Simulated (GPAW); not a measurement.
**A 9-layer slab of Pb(110): work function by functional and basis**

How far do functional and basis move the work function of a 9-layer slab of Pb(110)?

Program: GPAW 26.7.0. Level of theory: GPAW, PAW setups; slab in vacuum, relaxation, in the first sound run; inputs show where later runs differ. Results are calculated unless marked as measured.

## 1. The starting structure

The cell holds 9 atoms: 9 Pb. Its edges and angles: a = 4.950 Å, b = 3.500 Å, c = 32.001 Å, α = 90.0°, β = 90.0°, γ = 90.0°. Vacuum lies along c.

Structure file:

```
Pb
1.0
     4.95000    0.00000    0.00000
     0.00000    3.50018    0.00000
     0.00000    0.00000   32.00071
Pb
9
Direct
  0.00000 0.00000 0.28124
  0.50000 0.50000 0.33593
  0.00000 0.00000 0.39062
  0.50000 0.50000 0.44531
  0.00000 0.00000 0.50000
  0.50000 0.50000 0.55469
  0.00000 0.00000 0.60938
  0.50000 0.50000 0.66407
  0.00000 0.00000 0.71876
```

## 2. Relaxation

Forces are removed first; all later runs use this geometry. The lowest 4 atoms are held at bulk positions and keep their forces.

Contents of run.py:

```python
import json
import numpy as np
from ase import Atoms
from ase.constraints import FixAtoms
from ase.optimize import BFGS
from gpaw import GPAW, PW

slab = Atoms(
    ['Pb', 'Pb', 'Pb', 'Pb', 'Pb', 'Pb', 'Pb', 'Pb', 'Pb'],
    positions=[
        [0.00000, 0.00000, 9.00000],
        [2.47500, 1.75009, 10.75009],
        [0.00000, 0.00000, 12.50018],
        [2.47500, 1.75009, 14.25027],
        [0.00000, 0.00000, 16.00036],
        [2.47500, 1.75009, 17.75045],
        [0.00000, 0.00000, 19.50054],
        [2.47500, 1.75009, 21.25062],
        [0.00000, 0.00000, 23.00071]],
    cell=[[4.95, 0.0, 0.0], [0.0, 3.50018, 0.0], [0.0, 0.0, 32.00071]],
    pbc=[True, True, False])

slab.calc = GPAW(mode=PW(400), xc='PBE', kpts={'size': (7, 9, 1), 'gamma': True},
                 occupations={'name': 'fermi-dirac', 'width': 0.1}, nbands='200%',
                 convergence={'density': 1e-05}, maxiter=200,
                 poissonsolver={'dipolelayer': 'xy'},
                 symmetry={'tolerance': 1e-3, 'extra_ids': [1, 1, 1, 1, 0, 0, 0, 0, 0]}, txt='slab.txt')
result = {}
slab.set_constraint(FixAtoms([0, 1, 2, 3]))
path = []
opt = BFGS(slab, maxstep=0.2)
opt.attach(lambda: path.append((slab.get_potential_energy(), slab.positions.tolist(), slab.get_forces().tolist())))
result['relaxed'] = bool(opt.run(fmax=0.03, steps=40))
result['path'] = path
energy = slab.get_potential_energy()
fermi = slab.calc.get_fermi_level()
v = slab.calc.get_electrostatic_potential().mean((0, 1)) - fermi
n = slab.calc.get_pseudo_density().mean((0, 1))
L = slab.cell[2, 2]
z = np.arange(len(v)) * L / len(v)
low, high = slab.positions[:, 2].min(), slab.positions[:, 2].max()
below, above = np.interp([low - 6.8, high + 6.8], z, v)
slopes = [np.interp(x, z, np.gradient(v, z)) for x in (low - 6.8, high + 6.8)]
eps = np.array([[slab.calc.get_eigenvalues(k, s) for k in range(len(slab.calc.get_ibz_k_points()))]
                for s in range(slab.calc.get_number_of_spins())]) - fermi
top, bottom = eps[eps < 0].max(), eps[eps > 0].min()
dipole = slab.get_dipole_moment()[2]
print(f'energy {energy:.4f} eV, Fermi level {fermi:.4f} eV, dipole {dipole:.5f} e A')
print(f'potential 6.8 A off the faces, from the Fermi level: lower {below:.4f} eV, upper {above:.4f} eV')
print(f'slope of the potential there: lower {slopes[0]:.5f}, upper {slopes[1]:.5f} eV/A')
print(f'nearest levels on the mesh: {top:.4f} and {bottom:.4f} eV')
print('magnetic moment', round(slab.get_magnetic_moment(), 3))
result.update(energy=energy, fermi=fermi, dipole=dipole, below=below, above=above, slopes=slopes, edges=[top, bottom],
              z=z.tolist(), v=v.tolist(), n=n.tolist(), positions=slab.positions.tolist(),
              forces=slab.get_forces(apply_constraint=False).tolist(), moments=slab.get_magnetic_moments().tolist())
json.dump(result, open('result.json', 'w'))
```

The run is started by

```sh
$ OMP_NUM_THREADS=1 OPENBLAS_NUM_THREADS=1 python run.py
```

Log:

```text
Step          Energy          fmax
BFGS:    0      -32.822112        0.366996
BFGS:    1      -32.826392        0.356584
BFGS:    2      -32.874120        0.217044
BFGS:    3      -32.879810        0.127853
BFGS:    4      -32.880284        0.124724
BFGS:    5      -32.881285        0.113689
BFGS:    6      -32.882922        0.106613
BFGS:    7      -32.885245        0.110273
BFGS:    8      -32.886620        0.079842
BFGS:    9      -32.887069        0.080195
BFGS:   10      -32.887277        0.086785
BFGS:   11      -32.887638        0.091970
BFGS:   12      -32.888469        0.083915
BFGS:   13      -32.889991        0.084111
BFGS:   14      -32.892117        0.109077
BFGS:   15      -32.893518        0.099435
BFGS:   16      -32.894152        0.075970
BFGS:   17      -32.894395        0.061236
BFGS:   18      -32.894963        0.058068
BFGS:   19      -32.895835        0.061339
BFGS:   20      -32.896708        0.041348
BFGS:   21      -32.897092        0.021986
energy -32.8074 eV, Fermi level 1.9027 eV, dipole -0.00536 e A
potential 6.8 A off the faces, from the Fermi level: lower 3.6257 eV, upper 3.6898 eV
slope of the potential there: lower -0.00010, upper 0.00008 eV/A
nearest levels on the mesh: -0.0234 and 0.0189 eV
magnetic moment 0.0
```

The job ended after 3.8 h (1 thread of Arm Neoverse V2, shared host; peak memory 0.76 GiB).

Step by step:

```tsv
step	energy less that of the first step (eV)	largest force (eV/Å)
1	0.0000	0.3670
2	-0.0045	0.3566
3	-0.0574	0.2170
4	-0.0620	0.1279
5	-0.0626	0.1247
6	-0.0638	0.1137
7	-0.0655	0.1066
8	-0.0676	0.1103
9	-0.0686	0.0798
10	-0.0688	0.0802
11	-0.0689	0.0868
12	-0.0690	0.0920
13	-0.0696	0.0839
14	-0.0707	0.0841
15	-0.0724	0.1091
16	-0.0737	0.0994
17	-0.0743	0.0760
18	-0.0746	0.0612
19	-0.0752	0.0581
20	-0.0759	0.0613
21	-0.0763	0.0413
22	-0.0764	0.0220
```

The atoms that moved most (Å):

```tsv
atom	dx	dy	dz	length
Pb8	0.000	0.000	0.303	0.303
Pb6	0.000	0.000	0.212	0.212
Pb7	0.000	0.000	0.204	0.204
Pb5	0.000	0.000	0.103	0.103
Pb9	0.000	0.000	0.038	0.038
```

Final coordinates:

```xyz
9
Lattice="4.9500 0.0000 0.0000 0.0000 3.5002 0.0000 0.0000 0.0000 32.0007" Properties=species:S:1:pos:R:3
Pb    0.0000    0.0000    9.0000
Pb    2.4750    1.7501   10.7501
Pb    0.0000    0.0000   12.5002
Pb    2.4750    1.7501   14.2503
Pb    0.0000    0.0000   16.1029
Pb    2.4750    1.7501   17.9621
Pb    0.0000    0.0000   19.7048
Pb    2.4750    1.7501   21.5538
Pb    0.0000    0.0000   23.0387
```

Numbers from this step:

```yaml
dipole_along_the_normal: -0.005360 e·Å
levels_nearest_the_fermi_level_on_the_mesh: -0.02342, 0.01889 eV from the Fermi level
upper_work_function: 3.690 eV
lower_work_function: 3.626 eV
```

The electrostatic potential energy of an electron (without an applied field's), less the Fermi level, planar mean oscillates, so the rows of the table below give means over windows of 1.71 Å about each position, cut where the curve ends. Its maxima inside the range that stand out by 2 % of the span (Å: eV): 9.9: -3.30, 11.6: -3.31, 13.3: -3.38, 15.1: -2.50, 17.1: -2.44, 18.9: -3.42, 20.6: -2.50, 22.3: -6.07. Its minima: 9.0: -12.2, 10.8: -12.4, 12.5: -12.6, 14.3: -12.4, 16.1: -12.4, 17.9: -12.4, 19.7: -12.5, 21.5: -12.7, 23.0: -12.6.

Table of electrostatic potential energy of an electron (without an applied field's), less the Fermi level, planar mean by z; means over each step:

```tsv
z (Å)	electrostatic potential energy of an electron (without an applied field's), less the Fermi level, planar mean (eV)
0.85	3.63
2.56	3.63
4.28	3.62
5.98	3.59
7.70	1.28
9.41	-7.40
11.12	-7.59
12.82	-7.70
14.54	-7.36
16.25	-7.35
17.96	-7.57
19.66	-7.59
21.38	-7.83
23.09	-7.55
24.79	2.91
26.50	3.68
28.21	3.69
29.93	3.69
31.64	3.69
```

The pseudo valence density, planar mean oscillates, so the rows of the table below give means over windows of 2 Å about each position, cut where the curve ends. Its maxima inside the range that stand out by 2 % of the span (Å: e/Å³): 9.0: 0.744, 10.7: 0.745, 12.6: 0.741, 14.3: 0.755, 16.0: 0.725, 17.9: 0.755, 19.6: 0.743, 21.5: 0.776, 23.0: 0.763. Its minima: 9.8: 0.259, 11.5: 0.266, 13.4: 0.262, 15.1: 0.227, 17.1: 0.226, 18.8: 0.264, 20.7: 0.232, 22.4: 0.363.

Pseudo valence density, planar mean against z; means over each step:

```tsv
z (Å)	pseudo valence density, planar mean (e/Å³)
4	1.5e-5
6	0.00152
8	0.203
10	0.485
12	0.466
14	0.439
16	0.422
18	0.431
20	0.432
22	0.536
24	0.219
26	0.00166
28	1.5e-5
```

The relaxation lowered the energy of the cell by 0.0764 eV (energies extrapolated to zero smearing; the optimiser's log prints free energies). The largest force left on a free atom is 0.022 eV/Å.

## 3. The slab's potential

With the geometry fixed, the planar mean of the potential gives the vacuum level on each side.

This step: GPAW, PAW setups; slab in vacuum (GPAW 26.7.0).

run.py: that of step 2 with these lines changed.

```diff
@@ -3,4 +3,2 @@
 from ase import Atoms
-from ase.constraints import FixAtoms
-from ase.optimize import BFGS
 from gpaw import GPAW, PW
@@ -14,7 +12,7 @@
         [2.47500, 1.75009, 14.25027],
-        [0.00000, 0.00000, 16.00036],
-        [2.47500, 1.75009, 17.75045],
-        [0.00000, 0.00000, 19.50054],
-        [2.47500, 1.75009, 21.25062],
-        [0.00000, 0.00000, 23.00071]],
+        [0.00000, 0.00000, 16.10286],
+        [2.47500, 1.75009, 17.96211],
+        [0.00000, -0.00000, 19.70485],
+        [2.47500, 1.75009, 21.55375],
+        [-0.00000, -0.00000, 23.03867]],
     cell=[[4.95, 0.0, 0.0], [0.0, 3.50018, 0.0], [0.0, 0.0, 32.00071]],
@@ -26,10 +24,4 @@
                  poissonsolver={'dipolelayer': 'xy'},
-                 symmetry={'tolerance': 1e-3, 'extra_ids': [1, 1, 1, 1, 0, 0, 0, 0, 0]}, txt='slab.txt')
+                 symmetry={'tolerance': 1e-3}, txt='slab.txt')
 result = {}
-slab.set_constraint(FixAtoms([0, 1, 2, 3]))
-path = []
-opt = BFGS(slab, maxstep=0.2)
-opt.attach(lambda: path.append((slab.get_potential_energy(), slab.positions.tolist(), slab.get_forces().tolist())))
-result['relaxed'] = bool(opt.run(fmax=0.03, steps=40))
-result['path'] = path
 energy = slab.get_potential_energy()
```

Log:

```text
energy -32.8074 eV, Fermi level 1.9027 eV, dipole -0.00578 e A
potential 6.8 A off the faces, from the Fermi level: lower 3.6263 eV, upper 3.6892 eV
slope of the potential there: lower -0.00007, upper 0.00005 eV/A
nearest levels on the mesh: -0.0234 and 0.0189 eV
magnetic moment 0.0
```

The job ended after 20 min (1 thread; peak memory 0.74 GiB).

This step gave:

```
dipole along the normal                    : -0.005784 e·Å
levels nearest the Fermi level on the mesh : -0.02344, 0.01893 eV from the Fermi level
upper work function                        : 3.689 eV
```

The electrostatic potential energy of an electron (without an applied field's), less the Fermi level, planar mean oscillates, so the rows of the table below give means over windows of 1.71 Å about each position, cut where the curve ends. Its maxima inside the range that stand out by 2 % of the span (Å: eV): 9.9: -3.30, 11.6: -3.31, 13.3: -3.38, 15.1: -2.50, 17.1: -2.44, 18.9: -3.42, 20.6: -2.50, 22.3: -6.07. Its minima: 9.0: -12.2, 10.8: -12.4, 12.5: -12.6, 14.3: -12.4, 16.1: -12.4, 17.9: -12.4, 19.7: -12.5, 21.5: -12.7, 23.0: -12.6.

Electrostatic potential energy of an electron (without an applied field's), less the Fermi level, planar mean against z; means over each step:

```tsv
z (Å)	electrostatic potential energy of an electron (without an applied field's), less the Fermi level, planar mean (eV)
0.85	3.63
2.56	3.63
4.28	3.63
5.98	3.59
7.70	1.28
9.41	-7.40
11.12	-7.59
12.82	-7.70
14.54	-7.36
16.25	-7.35
17.96	-7.57
19.66	-7.59
21.38	-7.83
23.09	-7.55
24.79	2.91
26.50	3.68
28.21	3.69
29.93	3.69
31.64	3.69
```

The pseudo valence density, planar mean oscillates, so the rows of the table below give means over windows of 1 Å about each position, cut where the curve ends. Its maxima inside the range that stand out by 2 % of the span (Å: e/Å³): 9.0: 0.744, 10.7: 0.745, 12.6: 0.741, 14.3: 0.755, 16.0: 0.725, 17.9: 0.755, 19.6: 0.743, 21.5: 0.776, 23.0: 0.763. Its minima: 9.8: 0.259, 11.5: 0.266, 13.4: 0.262, 15.1: 0.227, 17.1: 0.226, 18.8: 0.264, 20.7: 0.232, 22.4: 0.363.

The pseudo valence density, planar mean by z; means over each step:

z (Å), pseudo valence density, planar mean (e/Å³) and a bar:
```
        4      0.000 
        5      0.000 
        6      0.001 
        7      0.010 
        8      0.123 ######
        9      0.559 #############################
       10      0.350 ##################
       11      0.540 ############################
       12      0.438 #######################
       13      0.438 #######################
       14      0.539 ############################
       15      0.320 #################
       16      0.561 #############################
       17      0.294 ###############
       18      0.575 ##############################
       19      0.364 ###################
       20      0.513 ###########################
       21      0.404 #####################
       22      0.514 ###########################
       23      0.580 ##############################
       24      0.138 #######
       25      0.011 #
       26      0.001 
       27      0.000 
       28      0.000
```

Force by atom:

```tsv
atom	x (eV/Å)	y (eV/Å)	z (eV/Å)	size
Pb1	0.000	0.000	0.381	0.381
Pb2	0.000	0.000	-0.333	0.333
Pb3	0.000	0.000	-0.111	0.111
Pb4	0.000	0.000	0.066	0.066
Pb5	0.000	0.000	-0.012	0.012
Pb6	0.000	0.000	-0.001	0.001
Pb7	0.000	0.000	0.005	0.005
Pb8	0.000	0.000	-0.014	0.014
Pb9	0.000	0.000	0.018	0.018
```

The potential is flat to 6.9e-5 eV/Å where it is read, so the vacuum is wide enough.

## 4. Self-consistent run: xc = "RPBE"

The same geometry under RPBE, to see how far the functional moves the levels against the vacuum.

run.py: that of step 3 with these lines changed.

```diff
@@ -20,3 +20,3 @@
 
-slab.calc = GPAW(mode=PW(400), xc='PBE', kpts={'size': (7, 9, 1), 'gamma': True},
+slab.calc = GPAW(mode=PW(400), xc='RPBE', kpts={'size': (7, 9, 1), 'gamma': True},
                  occupations={'name': 'fermi-dirac', 'width': 0.1}, nbands='200%',
```

Log:

```text
energy -29.4821 eV, Fermi level 2.0370 eV, dipole -0.00572 e A
potential 6.8 A off the faces, from the Fermi level: lower 3.4888 eV, upper 3.5511 eV
slope of the potential there: lower -0.00008, upper 0.00005 eV/A
nearest levels on the mesh: -0.0305 and 0.0176 eV
magnetic moment 0.0
```

The job ended after 17 min (1 thread; peak memory 0.74 GiB).

This step gave:

| Item | Value |
| --- | --- |
| dipole along the normal | -0.005719 e·Å |
| levels nearest the Fermi level on the mesh | -0.03051, 0.01762 eV from the Fermi level |
| upper work function | 3.551 eV |
| lower work function | 3.489 eV |

The electrostatic potential energy of an electron (without an applied field's), less the Fermi level, planar mean oscillates, so the rows of the table below give means over windows of 1.71 Å about each position, cut where the curve ends. Its maxima inside the range that stand out by 2 % of the span (Å: eV): 9.9: -3.43, 11.6: -3.44, 13.3: -3.51, 15.1: -2.63, 17.1: -2.58, 18.9: -3.55, 20.6: -2.63, 22.3: -6.20. Its minima: 9.0: -12.3, 10.8: -12.5, 12.5: -12.7, 14.3: -12.6, 16.1: -12.5, 17.9: -12.6, 19.7: -12.6, 21.5: -12.8, 23.0: -12.7.

Electrostatic potential energy of an electron (without an applied field's), less the Fermi level, planar mean against z; means over each step:

```tsv
z (Å)	electrostatic potential energy of an electron (without an applied field's), less the Fermi level, planar mean (eV)
0.85	3.49
2.56	3.49
4.28	3.49
5.98	3.45
7.70	1.13
9.41	-7.53
11.12	-7.72
12.82	-7.83
14.54	-7.49
16.25	-7.48
17.96	-7.70
19.66	-7.72
21.38	-7.95
23.09	-7.68
24.79	2.77
26.50	3.54
28.21	3.55
29.93	3.55
31.64	3.55
```

The pseudo valence density, planar mean oscillates, so the rows of the table below give means over windows of 2 Å about each position, cut where the curve ends. Its maxima inside the range that stand out by 2 % of the span (Å: e/Å³): 9.0: 0.744, 10.7: 0.746, 12.6: 0.742, 14.3: 0.756, 16.0: 0.726, 17.9: 0.756, 19.6: 0.744, 21.5: 0.777, 23.0: 0.764. Its minima: 9.8: 0.259, 11.5: 0.265, 13.4: 0.261, 15.1: 0.227, 17.1: 0.225, 18.8: 0.264, 20.7: 0.232, 22.4: 0.363.

The pseudo valence density, planar mean by z; means over each step:

```tsv
z (Å)	pseudo valence density, planar mean (e/Å³)
4	1.8e-5
6	0.00154
8	0.203
10	0.486
12	0.466
14	0.439
16	0.422
18	0.431
20	0.432
22	0.536
24	0.219
26	0.00168
28	1.7e-5
```

Force by atom:

```tsv
atom	x (eV/Å)	y (eV/Å)	z (eV/Å)	size
Pb1	0.000	0.000	0.241	0.241
Pb2	0.000	0.000	-0.361	0.361
Pb3	0.000	0.000	-0.109	0.109
Pb4	0.000	0.000	0.074	0.074
Pb5	0.000	0.000	-0.014	0.014
Pb6	0.000	0.000	-0.010	0.010
Pb7	0.000	0.000	-0.003	0.003
Pb8	0.000	0.000	0.001	0.001
Pb9	0.000	0.000	0.177	0.177
```

The upper face's work function is 3.551 eV, against 3.689 eV in the first plane-wave PBE run at this geometry.

## 5. Self-consistent run

The same geometry under vdW-DF2, to see how far the functional moves the levels against the vacuum (the van der Waals functionals take revPBE setups).

run.py: that of step 4 with these lines changed.

```diff
@@ -20,3 +20,3 @@
 
-slab.calc = GPAW(mode=PW(400), xc='RPBE', kpts={'size': (7, 9, 1), 'gamma': True},
+slab.calc = GPAW(mode=PW(400), xc='vdW-DF2', kpts={'size': (7, 9, 1), 'gamma': True},
                  occupations={'name': 'fermi-dirac', 'width': 0.1}, nbands='200%',
```

Log:

```text

```

Wall time 27 min (1 thread); peak memory 1.1 GiB.

The run was cut off at its time limit.

## 6. Self-consistent run: xc = "LDA"

The same geometry under LDA, to see how far the functional moves the levels against the vacuum.

run.py: that of step 5 with these lines changed.

```diff
@@ -20,3 +20,3 @@
 
-slab.calc = GPAW(mode=PW(400), xc='vdW-DF2', kpts={'size': (7, 9, 1), 'gamma': True},
+slab.calc = GPAW(mode=PW(400), xc='LDA', kpts={'size': (7, 9, 1), 'gamma': True},
                  occupations={'name': 'fermi-dirac', 'width': 0.1}, nbands='200%',
```

Log:

```text
energy -38.5907 eV, Fermi level 1.5652 eV, dipole -0.00603 e A
potential 6.8 A off the faces, from the Fermi level: lower 3.9285 eV, upper 3.9940 eV
slope of the potential there: lower -0.00008, upper 0.00006 eV/A
nearest levels on the mesh: -0.0042 and 0.0237 eV
magnetic moment 0.0
```

It took 17 min on 1 thread; peak memory 0.74 GiB.

This step gave:

| Property | Result |
| --- | --- |
| dipole along the normal | -0.006029 e·Å |
| levels nearest the Fermi level on the mesh | -0.004209, 0.02368 eV from the Fermi level |
| upper work function | 3.994 eV |
| lower work function | 3.929 eV |

The electrostatic potential energy of an electron (without an applied field's), less the Fermi level, planar mean oscillates, so the rows of the table below give means over windows of 1.71 Å about each position, cut where the curve ends. Its maxima inside the range that stand out by 2 % of the span (Å: eV): 9.9: -2.91, 11.6: -2.91, 13.3: -2.98, 15.1: -2.10, 17.1: -2.05, 18.9: -3.02, 20.6: -2.11, 22.3: -5.68. Its minima: 9.0: -11.8, 10.8: -12.1, 12.5: -12.2, 14.3: -12.1, 16.1: -12.1, 17.9: -12.1, 19.7: -12.1, 21.5: -12.4, 23.0: -12.3.

Table of electrostatic potential energy of an electron (without an applied field's), less the Fermi level, planar mean by z; means over each step:

z (Å), electrostatic potential energy of an electron (without an applied field's), less the Fermi level, planar mean (eV) and a bar from the least value:
```
     0.85        3.9 ##############################
     2.56        3.9 ##############################
     4.28        3.9 ##############################
     5.98        3.9 ##############################
     7.70        1.6 ########################
     9.41       -7.0 #
    11.12       -7.2 #
    12.82       -7.3 
    14.54       -7.0 #
    16.25       -7.0 #
    17.96       -7.2 #
    19.66       -7.2 #
    21.38       -7.5 
    23.09       -7.2 #
    24.79        3.2 ############################
    26.50        4.0 ##############################
    28.21        4.0 ##############################
    29.93        4.0 ##############################
    31.64        4.0 ##############################
```

The upper face's work function is 3.994 eV, against 3.689 eV in the first plane-wave PBE run at this geometry.

## 7. The ladder

Times are for 1 thread of Arm Neoverse V2, shared host. Results by setting:

```tsv
no.	run	upper work function (eV)	lower work function (eV)	time	memory (GiB)
1	pw	3.689	3.626	20 min	0.74
2	RPBE	3.551	3.489	17 min	0.74
3	LDA	3.994	3.929	17 min	0.74
```

[end of part 1 of 2]

[Logs are printed without paths, hosts, clocks, repeated set-up lines and the standing remarks that a program may print on its own settings, such as how far it seeks lower states.]

[Hosts, paths, dates, database ids (printed as entryN), source tags and the programs' standing remarks are cut or masked in the printed files.]
